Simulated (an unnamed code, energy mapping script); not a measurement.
# LiMnO2 in the alpha-NaFeO2 structure: J from the energies of magnetic orders, part 2 of 2

Wanted: the magnetic order of LiMnO2 in the alpha-NaFeO2 structure, its couplings and an estimate of its ordering temperature, by PBEsol+U (6 eV).

PBEsol with U = 6 eV on Mn d, ortho-atomic projectors; plane waves, U on orthogonalised atomic orbitals unless named otherwise, collinear spin, no spin–orbit coupling.

So far. Step 4 (Compensated +− start in cell A (8 atoms)): The run ends antiferromagnetic, 22.86 meV a magnetic atom above the parallel order of its cell, a difference that unlike orbital or electronic states can set, not exchange alone (energies taken at zero occupation width, not the printed F). Step 5 (Run 3 (parallel; cell B, 8 atoms)): The run ends ferromagnetic.

## 6. Run 4 (compensated +−; cell B, 8 atoms)

This order reverses 0 of the 6 neighbours at 2.96 Å, 6 of the 6 neighbours at 5.05 Å and 0 of the 6 neighbours at 5.13 Å, counted for an average magnetic atom.

The input, input.yaml:

```yaml
crystal:
  lattice:
    - [1.482109535, -2.567089017, -8.685e-06]
    - [2.96421907, 0.0, 0.0]
    - [1.482109535, -0.855728503, 9.506209095]
  atoms:
    - { symbol: Li, position: [0.0, 0.0, 0.0] }
    - { symbol: Li, position: [0.5, 0.5, 0.5] }
    - { symbol: Mn, position: [0.75, 0.75, 0.75], spin: 4.5 }
    - { symbol: Mn, position: [0.25, 0.25, 0.25], spin: -4.5 }
    - { symbol: O, position: [0.878054658, 0.878054658, 0.365836028] }
    - { symbol: O, position: [0.378054658, 0.378054658, 0.865836028] }
    - { symbol: O, position: [0.621945342, 0.621945342, 0.134163972] }
    - { symbol: O, position: [0.121945342, 0.121945342, 0.634163972] }
magnetization:
  spin_polarized: true
kpoints:
  mp_grid: { grid: [12, 12, 12] }
hamiltonian:
  xc: pbesol
  hubbard:
    sites:
      - { species: Mn, l: d, u_eff: 6.0 }
      - { site: 2, l: d, u_eff: 6.0, starting_ns: [{ spin: up, occupation_matrix: mn2_major }, { spin: down, occupation_matrix: mn2_minor }] }
      - { site: 3, l: d, u_eff: 6.0, starting_ns: [{ spin: up, occupation_matrix: mn2_minor }, { spin: down, occupation_matrix: mn2_major }] }
    projectors: ortho-atomic
    occupation_matrices:
      mn2_major:
        matrix:
          - [0.998, 0.0, 0.0, 0.0, 0.0]
          - [0.0, 0.9, 0.0, 0.0, 0.071]
          - [0.0, 0.0, 0.9, 0.071, 0.0]
          - [0.0, 0.0, 0.071, 0.944, 0.0]
          - [0.0, 0.071, 0.0, 0.0, 0.944]
      mn2_minor:
        matrix:
          - [0.048, 0.0, 0.0, 0.0, 0.0]
          - [0.0, 0.121, 0.0, 0.0, -0.057]
          - [0.0, 0.0, 0.121, -0.057, 0.0]
          - [0.0, 0.0, -0.057, 0.097, 0.0]
          - [0.0, -0.057, 0.0, 0.0, 0.097]
scf:
  occupations: { method: fermi_dirac, width: 0.05 }
output:
  eigenvalues: true
```

Started as:

```bash
$ dft run input.yaml --threads 4 --pin off --max-ram 8192MiB --backend cpu --events-out ev --progress --plain --runs-dir out
```

Numbers of over 12 decimals in the logs are rounded to 6 here.

The log of the run:

```text
[...]
Crystal: 8 atoms, lattice volume = 72.337 Å³
Basis set: ecut = 420 eV, 1387 PW (Γ)
Bands: 43, of which v1, the nominal top of the filled ones, is band 30 counted from 1 (29 counted from 0)
Symmetry: 12 space group operations
[...]
k-points: 189 of 1728
[...]
Starting moments: Σ|m| = 9 μB on 2 of 8 sites
[...]
k-point 1 ↑: bands = [... 26 lower, 7.8640, 7.8640, 7.9349, 10.2852, 10.2852, 13.9075, 13.9075, 14.1214, ... 9 higher]
  k-point 2 ↑: bands = [... 26 lower, 7.8624, 7.8624, 7.8832, 10.2853, 10.2853, 13.9074, 13.9074, 14.1203, ... 9 higher]
  k-point 188 ↓: bands = [... 26 lower, 6.7478, 6.9514, 7.0124, 9.5418, 9.5586, 14.2541, 14.4133, 14.4151, ... 9 higher]
Occupation matrices written to <dir>
[key lines of the parts left out:]
SCF converged after 13 iterations
Magnetization: 0.0000 μB (30.0000 up, 30.0000 down)
Free energy (F): -10385.636264 eV
Fermi energy:    9.690654 eV
```

Elapsed: 13 s, on 4 threads of Arm Neoverse V1, shared host; peak memory 1.1 GiB.

The run ends antiferromagnetic, 52.39 meV a magnetic atom above the parallel order of its cell, a difference that unlike orbital or electronic states can set, not exchange alone (energies taken at zero occupation width, not the printed F).

## 7. Order 5: parallel, cell C of 8 atoms

A new cell needs its own zero of energy.

This run holds the same structure in another cell (b 2.964 → 5.052 Å, c 9.659 → 5.134 Å, α 81.2 → 99.8°, β 81.2 → 90.0°, γ 60.0 → 107.1°).

The input, input.yaml:

```yaml
crystal:
  lattice:
    - [2.96421907, 0.0, 0.0]
    - [-1.482109535, 0.855680257, 4.75310889]
    - [0.0, -5.134178034, -1.737e-05]
  atoms:
    - { symbol: Li, position: [0.5, 0.0, 0.5] }
    - { symbol: Li, position: [0.0, 0.0, 0.0] }
    - { symbol: Mn, position: [0.25, 0.5, 0.75], spin: 4.5 }
    - { symbol: Mn, position: [0.75, 0.5, 0.25], spin: 4.5 }
    - { symbol: O, position: [0.865836028, 0.731672055, 0.621945342] }
    - { symbol: O, position: [0.365836028, 0.731672055, 0.121945342] }
    - { symbol: O, position: [0.634163972, 0.268327945, 0.878054658] }
    - { symbol: O, position: [0.134163972, 0.268327945, 0.378054658] }
magnetization:
  spin_polarized: true
kpoints:
  mp_grid: { grid: [11, 11, 6] }
hamiltonian:
  xc: pbesol
  hubbard:
    sites:
      - { species: Mn, l: d, u_eff: 6.0 }
      - { site: 2, l: d, u_eff: 6.0, starting_ns: [{ spin: up, occupation_matrix: mn2_major }, { spin: down, occupation_matrix: mn2_minor }] }
      - { site: 3, l: d, u_eff: 6.0, starting_ns: [{ spin: up, occupation_matrix: mn2_major }, { spin: down, occupation_matrix: mn2_minor }] }
    projectors: ortho-atomic
    occupation_matrices:
      mn2_major:
        matrix:
          - [0.998, 0.0, 0.0, 0.0, 0.0]
          - [0.0, 0.9, 0.0, 0.0, 0.071]
          - [0.0, 0.0, 0.9, 0.071, 0.0]
          - [0.0, 0.0, 0.071, 0.944, 0.0]
          - [0.0, 0.071, 0.0, 0.0, 0.944]
      mn2_minor:
        matrix:
          - [0.048, 0.0, 0.0, 0.0, 0.0]
          - [0.0, 0.121, 0.0, 0.0, -0.057]
          - [0.0, 0.0, 0.121, -0.057, 0.0]
          - [0.0, 0.0, -0.057, 0.097, 0.0]
          - [0.0, -0.057, 0.0, 0.0, 0.097]
scf:
  occupations: { method: fermi_dirac, width: 0.05 }
output:
  eigenvalues: true
```

The log of the run:

```text
[...]
Crystal: 8 atoms, lattice volume = 72.337 Å³
Basis set: ecut = 420 eV, 1389 PW (Γ)
Bands: 43, of which v1, the nominal top of the filled ones, is band 30 counted from 1 (29 counted from 0)
Symmetry: 8 space group operations
[...]
k-points: 204 of 726
[...]
Starting moments: Σ|m| = 9 μB on 2 of 8 sites
[...]
k-point 0 ↑: bands = [... 26 lower, 6.6243, 6.7089, 6.8132, 7.8953, 7.8956, 7.9985, 9.3451, 9.9457, ... 9 higher]
  k-point 1 ↑: bands = [... 26 lower, 6.6083, 6.9854, 7.0261, 7.7405, 7.9143, 8.0393, 9.3566, 9.9357, ... 9 higher]
  k-point 2 ↑: bands = [... 26 lower, 6.3441, 7.3203, 7.4318, 7.4343, 7.9093, 7.9802, 9.3617, 9.4928, ... 9 higher]
  k-point 203 ↓: bands = [... 26 lower, 13.7190, 13.7406, 14.4196, 14.4693, 14.7057, 14.7070, 15.0372, 15.0737, ... 9 higher]
Occupation matrices written to <dir>
[key lines of the parts left out:]
SCF converged after 13 iterations
Magnetization: 8.0000 μB (34.0000 up, 26.0000 down)
Free energy (F): -10385.731573 eV
Fermi energy:    9.732332 eV
```

It took 26 s on 4 threads; peak memory 1.2 GiB.

The run ends ferromagnetic. For each magnetic atom its energy differs from the parallel run of the first cell by -0.32 meV, an error that one common reference would have brought in.

## 8. Compensated +− start in cell C (8 atoms)

This order reverses 4 of the 6 neighbours at 2.96 Å, 2 of the 6 neighbours at 5.05 Å and 4 of the 6 neighbours at 5.13 Å, counted for an average magnetic atom.

Changes to input.yaml since step 7:

```diff
@@ -9,3 +9,3 @@
     - { symbol: Mn, position: [0.25, 0.5, 0.75], spin: 4.5 }
-    - { symbol: Mn, position: [0.75, 0.5, 0.25], spin: 4.5 }
+    - { symbol: Mn, position: [0.75, 0.5, 0.25], spin: -4.5 }
     - { symbol: O, position: [0.865836028, 0.731672055, 0.621945342] }
@@ -24,3 +24,3 @@
       - { site: 2, l: d, u_eff: 6.0, starting_ns: [{ spin: up, occupation_matrix: mn2_major }, { spin: down, occupation_matrix: mn2_minor }] }
-      - { site: 3, l: d, u_eff: 6.0, starting_ns: [{ spin: up, occupation_matrix: mn2_major }, { spin: down, occupation_matrix: mn2_minor }] }
+      - { site: 3, l: d, u_eff: 6.0, starting_ns: [{ spin: up, occupation_matrix: mn2_minor }, { spin: down, occupation_matrix: mn2_major }] }
     projectors: ortho-atomic
```

The log of the run:

```text
[...]
Crystal: 8 atoms, lattice volume = 72.337 Å³
Basis set: ecut = 420 eV, 1389 PW (Γ)
Bands: 43, of which v1, the nominal top of the filled ones, is band 30 counted from 1 (29 counted from 0)
Symmetry: 4 space group operations
[...]
k-points: 204 of 726
[...]
Starting moments: Σ|m| = 9 μB on 2 of 8 sites
[...]
k-point 0 ↑: bands = [... 26 lower, 7.7994, 7.8746, 7.9925, 9.6025, 10.0933, 13.5021, 14.0495, 14.1055, ... 9 higher]
  k-point 1 ↑: bands = [... 26 lower, 7.5645, 7.8482, 8.0259, 9.6228, 9.9734, 13.4664, 14.0988, 14.1480, ... 9 higher]
  k-point 2 ↑: bands = [... 26 lower, 7.3352, 7.7873, 7.9758, 9.6628, 9.7652, 13.3969, 14.0719, 14.0851, ... 9 higher]
  k-point 203 ↓: bands = [... 26 lower, 6.8033, 6.9926, 7.1891, 9.3978, 9.9422, 13.7344, 13.8086, 14.0358, ... 9 higher]
Occupation matrices written to <dir>
[key lines of the parts left out:]
SCF converged after 15 iterations
Magnetization: 0.0000 μB (30.0000 up, 30.0000 down)
Free energy (F): -10385.672735 eV
Fermi energy:    9.717734 eV
```

Elapsed: 16 s, on 4 threads; peak memory 1.1 GiB; 64 s of CPU time.

The run ends antiferromagnetic, 25.97 meV a magnetic atom above the parallel order of its cell, a difference that unlike orbital or electronic states can set, not exchange alone (energies taken at zero occupation width, not the printed F).

## 9. Order 7: parallel, cell D of 12 atoms

A new cell needs its own zero of energy.

The input, input.yaml:

```yaml
crystal:
  lattice:
    - [-1.482109535, 2.567089017, 8.685e-06]
    - [-1.482109535, -0.855680257, -4.75310889]
    - [-4.446328605, -4.278497777, 4.75309152]
  atoms:
    - { symbol: Li, position: [0.333333333, 0.666666667, 0.666666667] }
    - { symbol: Li, position: [0.666666667, 0.333333333, 0.333333333] }
    - { symbol: Li, position: [0.0, 0.0, 0.0] }
    - { symbol: Mn, position: [0.5, 0.5, 0.0], spin: 4.5 }
    - { symbol: Mn, position: [0.833333333, 0.166666667, 0.666666667], spin: 4.5 }
    - { symbol: Mn, position: [0.166666667, 0.833333333, 0.333333333], spin: 4.5 }
    - { symbol: O, position: [0.414630228, 0.097588402, 0.829260457] }
    - { symbol: O, position: [0.747963562, 0.764255068, 0.495927123] }
    - { symbol: O, position: [0.081296895, 0.430921735, 0.16259379] }
    - { symbol: O, position: [0.585369772, 0.902411598, 0.170739543] }
    - { symbol: O, position: [0.918703105, 0.569078265, 0.83740621] }
    - { symbol: O, position: [0.252036438, 0.235744932, 0.504072877] }
magnetization:
  spin_polarized: true
kpoints:
  mp_grid: { grid: [11, 7, 11] }
hamiltonian:
  xc: pbesol
  hubbard:
    sites:
      - { species: Mn, l: d, u_eff: 6.0 }
      - { site: 3, l: d, u_eff: 6.0, starting_ns: [{ spin: up, occupation_matrix: mn2_major }, { spin: down, occupation_matrix: mn2_minor }] }
      - { site: 4, l: d, u_eff: 6.0, starting_ns: [{ spin: up, occupation_matrix: mn2_major }, { spin: down, occupation_matrix: mn2_minor }] }
      - { site: 5, l: d, u_eff: 6.0, starting_ns: [{ spin: up, occupation_matrix: mn2_major }, { spin: down, occupation_matrix: mn2_minor }] }
    projectors: ortho-atomic
    occupation_matrices:
      mn2_major:
        matrix:
          - [0.998, 0.0, 0.0, 0.0, 0.0]
          - [0.0, 0.9, 0.0, 0.0, 0.071]
          - [0.0, 0.0, 0.9, 0.071, 0.0]
          - [0.0, 0.0, 0.071, 0.944, 0.0]
          - [0.0, 0.071, 0.0, 0.0, 0.944]
      mn2_minor:
        matrix:
          - [0.048, 0.0, 0.0, 0.0, 0.0]
          - [0.0, 0.121, 0.0, 0.0, -0.057]
          - [0.0, 0.0, 0.121, -0.057, 0.0]
          - [0.0, 0.0, -0.057, 0.097, 0.0]
          - [0.0, -0.057, 0.0, 0.0, 0.097]
scf:
  occupations: { method: fermi_dirac, width: 0.05 }
output:
  eigenvalues: true
```

The log of the run:

```text
[...]
Crystal: 12 atoms, lattice volume = 108.505 Å³
Basis set: ecut = 420 eV, 2105 PW (Γ)
Bands: 64, of which v1, the nominal top of the filled ones, is band 45 counted from 1 (44 counted from 0)
Symmetry: 12 space group operations
[...]
k-points: 234 of 847
[...]
Starting moments: Σ|m| = 13.5 μB on 3 of 12 sites
[...]
k-point 0 ↑: bands = [... 41 lower, 6.9962, 6.9962, 7.2465, 7.2465, 7.8953, 7.8956, 7.9986, 9.8268, ... 15 higher]
  k-point 1 ↑: bands = [... 41 lower, 6.9316, 7.0607, 7.0949, 7.4238, 7.8689, 7.8999, 8.0047, 9.7333, ... 15 higher]
  k-point 2 ↑: bands = [... 41 lower, 6.8778, 7.0006, 7.2812, 7.5831, 7.7875, 7.9109, 8.0281, 9.6430, ... 15 higher]
  k-point 233 ↓: bands = [... 41 lower, 13.9519, 14.2236, 14.5631, 14.6701, 14.7131, 14.7872, 14.8130, 15.0222, ... 15 higher]
Occupation matrices written to <dir>
[key lines of the parts left out:]
SCF converged after 13 iterations
Magnetization: 12.0000 μB (51.0000 up, 39.0000 down)
Free energy (F): -15578.596356 eV
Fermi energy:    9.730641 eV
```

Wall time 74 s (4 threads); peak memory 2.5 GiB.

The run ends ferromagnetic. For each magnetic atom its energy differs from the parallel run of the first cell by 0.13 meV, an error that one common reference would have brought in.

## 10. Order 8: uncompensated ++−, cell D of 12 atoms

This order reverses 2.67 of the 6 neighbours at 2.96 Å, 2.67 of the 6 neighbours at 5.05 Å and 4 of the 6 neighbours at 5.13 Å, counted for an average magnetic atom.

Changes to input.yaml since step 9:

```diff
@@ -11,3 +11,3 @@
     - { symbol: Mn, position: [0.833333333, 0.166666667, 0.666666667], spin: 4.5 }
-    - { symbol: Mn, position: [0.166666667, 0.833333333, 0.333333333], spin: 4.5 }
+    - { symbol: Mn, position: [0.166666667, 0.833333333, 0.333333333], spin: -4.5 }
     - { symbol: O, position: [0.414630228, 0.097588402, 0.829260457] }
@@ -29,3 +29,3 @@
       - { site: 4, l: d, u_eff: 6.0, starting_ns: [{ spin: up, occupation_matrix: mn2_major }, { spin: down, occupation_matrix: mn2_minor }] }
-      - { site: 5, l: d, u_eff: 6.0, starting_ns: [{ spin: up, occupation_matrix: mn2_major }, { spin: down, occupation_matrix: mn2_minor }] }
+      - { site: 5, l: d, u_eff: 6.0, starting_ns: [{ spin: up, occupation_matrix: mn2_minor }, { spin: down, occupation_matrix: mn2_major }] }
     projectors: ortho-atomic
```

The log of the run:

```text
[...]
Crystal: 12 atoms, lattice volume = 108.505 Å³
Basis set: ecut = 420 eV, 2105 PW (Γ)
Bands: 64, of which v1, the nominal top of the filled ones, is band 45 counted from 1 (44 counted from 0)
Symmetry: 4 space group operations
[...]
k-points: 234 of 847
[...]
Starting moments: Σ|m| = 13.5 μB on 3 of 12 sites
[...]
k-point 1 ↑: bands = [... 41 lower, 7.3778, 7.8304, 7.9138, 8.0082, 9.8379, 9.8805, 10.0586, 10.3202, ... 15 higher]
  k-point 2 ↑: bands = [... 41 lower, 7.4965, 7.7416, 7.9211, 8.0154, 9.8301, 9.8777, 10.0240, 10.2849, ... 15 higher]
  k-point 233 ↓: bands = [... 41 lower, 7.1603, 9.2981, 10.2006, 13.3173, 13.3741, 14.0728, 14.1551, 14.2873, ... 15 higher]
Occupation matrices written to <dir>
[key lines of the parts left out:]
SCF converged after 23 iterations
Magnetization: 4.0184 μB (47.0092 up, 42.9908 down)
Free energy (F): -15578.475965 eV
Fermi energy:    9.765120 eV
```

Run time: 2.4 min. Hardware: 4 threads; peak memory 2.6 GiB.

The run ends ferrimagnetic, 37.15 meV a magnetic atom above the parallel order of its cell, a difference that unlike orbital or electronic states can set, not exchange alone (energies taken at zero occupation width, not the printed F).

## 11. From energies to couplings

Each energy difference is a sum of couplings weighted by the pairs that the order reverses. A few near shells are fitted to the differences by least squares. Energies are those extrapolated to zero occupation width, not the free energies F.

The orders that converged (zero: parallel moments in the same cell):

```tsv
order	atoms	energy (meV a magnetic atom)	moments (μB)	moments kept as typed	opposed neighbours at 2.96, 5.05, 5.13 Å
parallel in cell A	8	0.00	3.73	yes	0, 0, 0
compensated +− in cell A	8	22.86	3.64	yes	4, 4, 4
parallel in cell B	8	0.00	3.73	yes	0, 0, 0
compensated +− in cell B	8	52.39	3.73	yes	0, 6, 0
parallel in cell C	8	0.00	3.73	yes	0, 0, 0
compensated +− in cell C	8	25.97	3.63	yes	4, 2, 4
parallel in cell D	12	0.00	3.73	yes	0, 0, 0
uncompensated ++− in cell D	12	37.15	3.60 to 3.66	yes	2.67, 2.67, 4
```

Fitted to E = −Σ J e·e over ordered pairs of unit vectors (J > 0 favours parallel moments):

```tsv
pair	distance (Å)	neighbours	J (meV)
Mn–Mn	2.96	6	-5.80
Mn–Mn	5.05	6	4.09
Mn–Mn	5.13	6	5.78
```

## 12. Results

| Item | Value |
| --- | --- |
| couplings | not to be trusted |

**Reading.** Between the runs the occupations of the corrected shell change by more than 0.2 electrons in one orbital, or the parallel runs differ in their moments. Whether a run was caught in another orbital state or the shell answers to the reversal itself, the energy differences hold more than the exchange of fixed moments, so a Heisenberg reading is in doubt. The cell was built from a prototype and relaxed; a distortion that needs a larger cell, or another structure that the compound may prefer, is not captured.

[Logs and program files are shortened in this print: banners, set-up blocks, solver, clock and traceback lines can be left out without a mark of their own.]

[Logs are printed without paths, hosts, clocks, repeated set-up lines and the standing remarks that a program may print on its own settings, such as how far it seeks lower states.]

[Hosts, paths, dates, database ids (printed as entryN), source tags and the programs' standing remarks are cut or masked in the printed files.]

[Where a cell is said to come from a database of computed structures, the database is the Materials Project.]
